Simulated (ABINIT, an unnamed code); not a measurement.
# Converging GW for AlGaP2 (zincblende [001] superlattice) (P-4m2) in ABINIT

Wanted: a converged G0W0 gap of AlGaP2 (zincblende [001] superlattice) (P-4m2), or an estimate of the limit.

Program: ABINIT 10.8.3. Level of theory: LDA and many-body steps on it, plane waves. Results are calculated unless marked as measured.

The structure was built from a prototype and need not be the compound's stable phase.

## 1. Set-up

Symmetry: P-4m2, No. 115, tetragonal system. The conventional cell has a = 3.832 Å, b = 3.832 Å, c = 5.405 Å, α = 90.00°, β = 90.00°, γ = 90.00°. Ga has 4 P at 2.34 Å nearest. Nearest to P lie 2 Ga at 2.34 Å and 2 Al at 2.35 Å. Nearest to Al lie 4 P at 2.35 Å. It derives from GaP. Farther neighbours are not listed.

The structure was relaxed with LDA. The structure type comes from a generator and need not be one that this composition takes. The runs that relaxed it are not among those shown.

## 2. Empty states on the mesh, 4×4×4 mesh, 317 bands

This step: ABINIT 10.8.3; DFT, LDA, plane waves, norm-conserving pseudopotentials.

The sums over transitions need many empty states on a uniform mesh; this step solves for them.

File run.abi:

```
acell 3*1.0 Angstrom
rprim 
  3.831797478269 -0.000000000000 -0.000000000000
  -0.000000000000 3.831797478269 0.000000000000
  -0.000000000000 0.000000000000 5.404841216857
ntypat 3
znucl 31 15 13
natom 4
typat 1 2 3 2
xred 
  0.000000000000 0.000000000000 0.125000000000
  0.500000000000 0.000000000000 0.374249172141
  0.500000000000 0.500000000000 0.625000000000
  0.000000000000 0.500000000000 0.875750827859
pp_dirpath "pseudos"
pseudos "Ga.upf, P.upf, Al.upf"
ecut 45
ngkpt 4 4 4
nshiftk 1
shiftk 0 0 0
kptopt 1
chksymbreak 0
iscf -2
irdden 1
istwfk *1
nband 317
nbdbuf 28
tolwfr 1e-09
nstep 60
prtvol 0
indata_prefix "in"
outdata_prefix "out"
tmpdata_prefix "tmp"
```

Started as:

```console
$ OMP_NUM_THREADS=1 mpirun -n 4 abinit run.abi > log
```

Numbers of over 12 decimals in the logs are rounded to 6 here.

The program printed:

```text
.Version 10.8.3 of ABINIT. v10.8.2 released Aug 2026.

 Symmetries : space group P-4 m 2 (#115); Bravais tP (primitive tetrag.)
[... echo of the input left out ...]
== DATASET  1 ==================================================================
-   mpi_nproc: 4, omp_nthreads: 1 (-1 if OMP is not activated)

--- !DatasetInfo
iteration_state: {dtset: 1, }
dimensions: {natom: 4, nkpt: 18, mband: 317, nsppol: 1, nspinor: 1, nspden: 1, mpw: 7774, }
cutoff_energies: {ecut:  45.0, pawecutdg:  -1.0, }
[...]
4.72649    4.73637    4.73637    4.75309    4.75453    4.75453    4.75492    4.76149
   4.79955    4.81369    4.81370    4.81571    4.82716    4.83215    4.84695    4.86818
   4.87143    4.87371    4.87461    4.87701    4.88369
 prteigrs : prtvol=0 or 1, do not print more k-points.

== END DATASET(S) ==============================================================
================================================================================

 -outvars: echo values of variables after computation  --------
            nband         317
             nkpt          18
          spgroup         115
 [... the other variables as echoed above ...]

 Calculation completed.
```

Run time: 9.3 min. Hardware: 4 MPI ranks of Arm Neoverse V2, shared host; peak memory 0.99 GiB.

This step gave:

```yaml
gap: 1.440 eV
k_of_the_valence_top: 0, 0, 0
k_of_the_conduction_bottom: 0.5, 0.5, 0
least_direct_gap: 1.496 eV
k_points_computed: 18
lowest_point_of_the_top_converged_band_above_the_valence_top: 119.0700 eV
```

On this mesh the gap is 1.440 eV.

The density comes from a self-consistent run that is not shown.

## 3. Screening, 4×4×4 mesh, 51 bands, screening to 95.2 eV

The RPA dielectric matrix is built and inverted for each q.

This step: RPA screening on LDA, plane waves, norm-conserving pseudopotentials.

Edit run.abi of step 2 so:

```diff
@@ -22,10 +22,11 @@
 chksymbreak 0
-iscf -2
-irdden 1
 istwfk *1
-nband 317
-nbdbuf 28
-tolwfr 1e-09
-nstep 60
-prtvol 0
+occopt 1
+irdwfk 1
+optdriver 3
+nband 51
+ecuteps 3.5
+inclvkb 2
+awtr 1
+symchi 1
 indata_prefix "in"
```

The program printed:

```text
.Version 10.8.3 of ABINIT. v10.8.2 released Aug 2026.

 Symmetries : space group P-4 m 2 (#115); Bravais tP (primitive tetrag.)
[... echo of the input left out ...]
== DATASET  1 ==================================================================
-   mpi_nproc: 4, omp_nthreads: 1 (-1 if OMP is not activated)

--- !DatasetInfo
iteration_state: {dtset: 1, }
dimensions: {natom: 4, nkpt: 18, mband: 51, nsppol: 1, nspinor: 1, nspden: 1, mpw: 7774, }
cutoff_energies: {ecut:  45.0, pawecutdg:  -1.0, }
electrons: {nelect:   3.40000000E+01, charge:   0.00000000E+00, occopt:   1.00000000E+00, tsmear:   1.00000000E-02, }

 SCREENING: Calculation of the susceptibility and dielectric matrices

 Based on a program developped by R.W. Godby, V. Olevano, G. Onida, and L. Reining.
 Incorporated in ABINIT by V. Olevano, G.-M. Rignanese, and M. Torrent.
.Using double precision arithmetic ; gwpc =  8

[... cell and pseudopotentials left out ...]
--------------------------------------------------------------------------------

 ==== K-mesh for the wavefunctions ====
 Number of points in the irreducible wedge :    18
[... list of points left out ...]
 Together with  8 symmetry operations and time-reversal symmetry
 yields    64 points in the full Brillouin Zone.

 ==== Q-mesh for the screening function ====
 Number of points in the irreducible wedge :    18
[... list of points left out ...]
 Together with  8 symmetry operations and time-reversal symmetry
 yields    64 points in the full Brillouin Zone.

 setmesh: FFT mesh size selected  =    27x   27x   40
          total number of points  =        29160

 vcoul_init : cutoff-mode = AUXILIARY_FUNCTION
 q-points for optical limit:   1
     1)      0.000010    0.000020    0.000030

- screening: taking advantage of time-reversal symmetry
- Maximum band index for partially occupied states nbvw = 17
- Remaining bands to be divided among processors   nbcw = 34
- Number of bands treated by each node ~8

 Number of electrons calculated from density =   34.0000; Expected =   34.0000
 average of density, n =  0.063488
 r_s =    1.5550
 omega_plasma =   24.3054 [eV]

 calculating chi0 at frequencies [eV] :
  1    0.000000E+00    0.000000E+00
  2    0.000000E+00    2.430540E+01

--------------------------------------------------------------------------------
  q-point number  1        q = ( 0.000000, 0.000000, 0.000000) [r.l.u.]
--------------------------------------------------------------------------------
[... chi0 elements left out ...]
 For q-point:  0.000010 0.000020 0.000030
  dielectric constant =  11.0111
  dielectric constant without local fields =  12.3684

  Average fulfillment of the sum rule on Im[epsilon] for q-point    1 :     30.54  [%]
[... wings left out ...]
  q-point number  2        q = ( 0.250000, 0.000000, 0.000000) [r.l.u.]
--------------------------------------------------------------------------------
[... chi0 elements left out ...]
  Average fulfillment of the sum rule on Im[epsilon] for q-point    2 :     39.68  [%]

 [... 16 further q-points ...]
```

Elapsed: 51 s, on 4 MPI ranks; peak memory 1.5 GiB.

Numbers from this step:

```yaml
eps_infinity_with_local_fields_on_this_mesh_along_the_program_s_q_direction: 11.01
the_same_without_local_fields: 12.37
plasma_frequency: 24.31 eV
plane_waves_in_the_screening_matrix: 157
```

Local fields lower ε∞ by 11 %. On a Γ-centred mesh this coarse the value itself is usually too large, while a short band sum pulls it down.

## 4. 51 bands, 95.2 eV

The self-energy is evaluated for the states that the input lists, and the levels follow from it, in one-shot runs by the linearised quasiparticle equation.

This step: G0W0 on LDA, plane waves, norm-conserving pseudopotentials.

Edit run.abi of step 3 so:

```diff
@@ -25,8 +25,17 @@
 irdwfk 1
-optdriver 3
+optdriver 4
 nband 51
+gwcalctyp 0
+ecutsigx 45
+symsigma 1
+nkptgw 2
+kptgw 
+  0.0000000000 0.0000000000 0.0000000000
+  0.5000000000 0.5000000000 0.0000000000
+bdgw 
+  16 19
+  15 19
 ecuteps 3.5
-inclvkb 2
-awtr 1
-symchi 1
+irdscr 1
+ppmodel 1
 indata_prefix "in"
```

The program printed:

```text
.Version 10.8.3 of ABINIT. v10.8.2 released Aug 2026.

 Symmetries : space group P-4 m 2 (#115); Bravais tP (primitive tetrag.)
[... echo of the input left out ...]
== DATASET  1 ==================================================================
-   mpi_nproc: 4, omp_nthreads: 1 (-1 if OMP is not activated)

--- !DatasetInfo
iteration_state: {dtset: 1, }
dimensions: {natom: 4, nkpt: 18, mband: 51, nsppol: 1, nspinor: 1, nspden: 1, mpw: 7774, }
cutoff_energies: {ecut:  45.0, pawecutdg:  -1.0, }
electrons: {nelect:   3.40000000E+01, charge:   0.00000000E+00, occopt:   1.00000000E+00, tsmear:   1.00000000E-02, }

 SIGMA: Calculation of the GW corrections

 Based on a program developped by R.W. Godby, V. Olevano, G. Onida, and L. Reining.
 Incorporated in ABINIT by V. Olevano, G.-M. Rignanese, and M. Torrent.
.Using double precision arithmetic ; gwpc =  8

[... cell and pseudopotentials left out ...]
--------------------------------------------------------------------------------

 ==== K-mesh for the wavefunctions ====
 Number of points in the irreducible wedge :    18
[... list of points left out ...]
 Together with  8 symmetry operations and time-reversal symmetry
 yields    64 points in the full Brillouin Zone.

 ==== Q-mesh for screening function ====
 Number of points in the irreducible wedge :    18
[... list of points left out ...]
 Together with  8 symmetry operations and time-reversal symmetry
 yields    64 points in the full Brillouin Zone.

 vcoul_init : cutoff-mode = AUXILIARY_FUNCTION
 q-points for optical limit:   1
     1)      0.000010    0.000020    0.000030
 setmesh: FFT mesh size selected  =    45x   45x   64
          total number of points  =       129600

 Number of electrons calculated from density =   34.0000; Expected =   34.0000
 average of density, n =  0.063488
 r_s =    1.5550
 omega_plasma =   24.3054 [eV]

 === KS Band Gaps ===
  >>>> For spin  1
   Minimum direct gap =   1.4955 [eV], located at k-point      :   0.0000  0.0000  0.0000
   Fundamental gap    =   1.4397 [eV], Top of valence bands at :   0.0000  0.0000  0.0000
                                       Bottom of conduction at :   0.5000  0.5000  0.0000
 SIGMA fundamental parameters:
 PLASMON POLE MODEL  1
 number of plane-waves for SigmaX                 7731
 number of plane-waves for SigmaC and W            157
 number of plane-waves for wavefunctions          7731
 number of bands                                    51
 number of independent spin polarizations            1
 number of spinorial components                      1
 number of k-points in IBZ                          18
 number of q-points in IBZ                          18
 number of symmetry operations                       8
 number of k-points in BZ                           64
 number of q-points in BZ                           64
 number of frequencies for dSigma/dE                 9
 frequency step for dSigma/dE [eV]                0.25
 number of omega for Sigma on real axis              0
 max omega for Sigma on real axis  [eV]           0.00
 zcut for avoiding poles [eV]                     0.10

 EPSILON^-1 parameters (SCR file):
 dimension of the eps^-1 matrix on file            157
 dimension of the eps^-1 matrix used               157
 number of plane-waves for wavefunctions          7731
 number of bands                                    51
 number of q-points in IBZ                          18
 number of frequencies                               2
 number of real frequencies                          1
 number of imag frequencies                          1

 matrix elements of self-energy operator (all in [eV])

 Perturbative Calculation

--- !SelfEnergy_ee
iteration_state: {dtset: 1, }
kpoint     : [   0.000,    0.000,    0.000, ]
spin       : 1
KS_gap     :    1.495
QP_gap     :    2.206
Delta_QP_KS:    0.711
data: !SigmaeeData |
     Band     E0 <VxcDFT>   SigX SigC(E0)      Z dSigC/dE  Sig(E)    E-E0       E
       16   4.796 -12.580 -14.635   1.963   0.779  -0.284 -12.652  -0.071   4.725
       17   4.796 -12.580 -14.635   1.963   0.779  -0.284 -12.652  -0.071   4.725
       18   6.291  -9.593  -5.643  -3.152   0.802  -0.246  -8.953   0.639   6.931
       19   6.525 -11.318  -6.997  -3.049   0.798  -0.253 -10.303   1.015   7.540

--- !SelfEnergy_ee
iteration_state: {dtset: 1, }
kpoint     : [   0.500,    0.500,    0.000, ]
spin       : 1
KS_gap     :    3.850
QP_gap     :    4.816
Delta_QP_KS:    0.966
data: !SigmaeeData |
     Band     E0 <VxcDFT>   SigX SigC(E0)      Z dSigC/dE  Sig(E)    E-E0       E
       15   2.327 -11.480 -14.308   2.593   0.766  -0.305 -11.660  -0.180   2.147
       16   2.327 -11.480 -14.308   2.593   0.766  -0.305 -11.660  -0.180   2.147
       17   2.386 -10.990 -14.055   2.652   0.764  -0.309 -11.306  -0.316   2.070
       18   6.236  -9.313  -5.401  -3.104   0.805  -0.242  -8.663   0.650   6.886
       19   6.236  -9.313  -5.401  -3.104   0.805  -0.242  -8.663   0.650   6.886

== END DATASET(S) ==============================================================
================================================================================

 -outvars: echo values of variables after computation  --------
           etotal      0.0000000000E+00
            nband          51
             nkpt          18
          spgroup         115
 [... the other variables as echoed above ...]

 Calculation completed.
```

Elapsed: 6.8 s, on 4 MPI ranks; peak memory 1.2 GiB; 27 s of CPU time.

Numbers from this step:

```yaml
g0w0_gap_on_the_points_computed: 2.161 eV
starting_gap_on_the_mesh: 1.440 eV
k_of_the_valence_top: 0, 0, 0
k_of_the_conduction_bottom: 0.5, 0.5, 0
z_at_the_valence_top: 0.779
z_at_the_conduction_bottom: 0.805
least_direct_g0w0_gap_on_the_computed_points: 2.206 eV
```

The gap on the mesh goes from 1.44 eV to 2.16 eV, a correction of +0.72 eV.

## 5. Screening, 4×4×4 mesh, 128 bands, screening to 176.9 eV

This step: RPA screening on LDA, plane waves, norm-conserving pseudopotentials.

Edit run.abi of step 4 so:

```diff
@@ -25,17 +25,8 @@
 irdwfk 1
-optdriver 4
-nband 51
-gwcalctyp 0
-ecutsigx 45
-symsigma 1
-nkptgw 2
-kptgw 
-  0.0000000000 0.0000000000 0.0000000000
-  0.5000000000 0.5000000000 0.0000000000
-bdgw 
-  16 19
-  15 19
-ecuteps 3.5
-irdscr 1
-ppmodel 1
+optdriver 3
+nband 128
+ecuteps 6.5
+inclvkb 2
+awtr 1
+symchi 1
 indata_prefix "in"
```

The program printed:

```text
.Version 10.8.3 of ABINIT. v10.8.2 released Aug 2026.

 Symmetries : space group P-4 m 2 (#115); Bravais tP (primitive tetrag.)
[... echo of the input left out ...]
== DATASET  1 ==================================================================
-   mpi_nproc: 4, omp_nthreads: 1 (-1 if OMP is not activated)

--- !DatasetInfo
iteration_state: {dtset: 1, }
dimensions: {natom: 4, nkpt: 18, mband: 128, nsppol: 1, nspinor: 1, nspden: 1, mpw: 7774, }
cutoff_energies: {ecut:  45.0, pawecutdg:  -1.0, }
electrons: {nelect:   3.40000000E+01, charge:   0.00000000E+00, occopt:   1.00000000E+00, tsmear:   1.00000000E-02, }

 SCREENING: Calculation of the susceptibility and dielectric matrices

 Based on a program developped by R.W. Godby, V. Olevano, G. Onida, and L. Reining.
 Incorporated in ABINIT by V. Olevano, G.-M. Rignanese, and M. Torrent.
.Using double precision arithmetic ; gwpc =  8

[... cell and pseudopotentials left out ...]
--------------------------------------------------------------------------------

 ==== K-mesh for the wavefunctions ====
 Number of points in the irreducible wedge :    18
[... list of points left out ...]
 Together with  8 symmetry operations and time-reversal symmetry
 yields    64 points in the full Brillouin Zone.

 ==== Q-mesh for the screening function ====
 Number of points in the irreducible wedge :    18
[... list of points left out ...]
 Together with  8 symmetry operations and time-reversal symmetry
 yields    64 points in the full Brillouin Zone.

 setmesh: FFT mesh size selected  =    36x   36x   48
          total number of points  =        62208

 vcoul_init : cutoff-mode = AUXILIARY_FUNCTION
 q-points for optical limit:   1
     1)      0.000010    0.000020    0.000030

- screening: taking advantage of time-reversal symmetry
- Maximum band index for partially occupied states nbvw = 17
- Remaining bands to be divided among processors   nbcw = 111
- Number of bands treated by each node ~27

 Number of electrons calculated from density =   34.0000; Expected =   34.0000
 average of density, n =  0.063488
 r_s =    1.5550
 omega_plasma =   24.3054 [eV]

 calculating chi0 at frequencies [eV] :
  1    0.000000E+00    0.000000E+00
  2    0.000000E+00    2.430540E+01

--------------------------------------------------------------------------------
  q-point number  1        q = ( 0.000000, 0.000000, 0.000000) [r.l.u.]
--------------------------------------------------------------------------------
[... chi0 elements left out ...]
 For q-point:  0.000010 0.000020 0.000030
  dielectric constant =  11.0611
  dielectric constant without local fields =  12.3881

  Average fulfillment of the sum rule on Im[epsilon] for q-point    1 :     48.35  [%]
[... wings left out ...]
  q-point number  2        q = ( 0.250000, 0.000000, 0.000000) [r.l.u.]
--------------------------------------------------------------------------------
[... chi0 elements left out ...]
  Average fulfillment of the sum rule on Im[epsilon] for q-point    2 :     52.91  [%]

 [... 16 further q-points ...]
```

It took 5.8 min on 4 MPI ranks; peak memory 4 GiB.

Numbers from this step:

| Item | Value |
| --- | --- |
| ε∞ with local fields, on this mesh, along the program's q direction | 11.06 |
| the same without local fields | 12.39 |
| plasma frequency | 24.31 eV |
| plane waves in the screening matrix | 403 |

[end of part 1 of 2]

[Paths, hosts, dates, memory and timing lines, banners, echoed tables and standing remarks are left out of the program output.]

[Logs are printed without paths, hosts, clocks, repeated set-up lines and the standing remarks that a program may print on its own settings, such as how far it seeks lower states.]

[Runs of the session that timed out or met a known fault of the program may be left out.]

[Hosts, paths, dates, database ids (printed as entryN), source tags and the programs' standing remarks are cut or masked in the printed files.]

[G0W0 gaps are taken among the corrected bands and points alone; a level outside them can change the order at an edge.]

[Where the unnamed code stands beside ABINIT at settings called matched, ABINIT's density can come from a denser mesh and the files from another edition; pairs whose starting gaps differed by over 0.03 eV were left out, so agreement reads better than it is.]
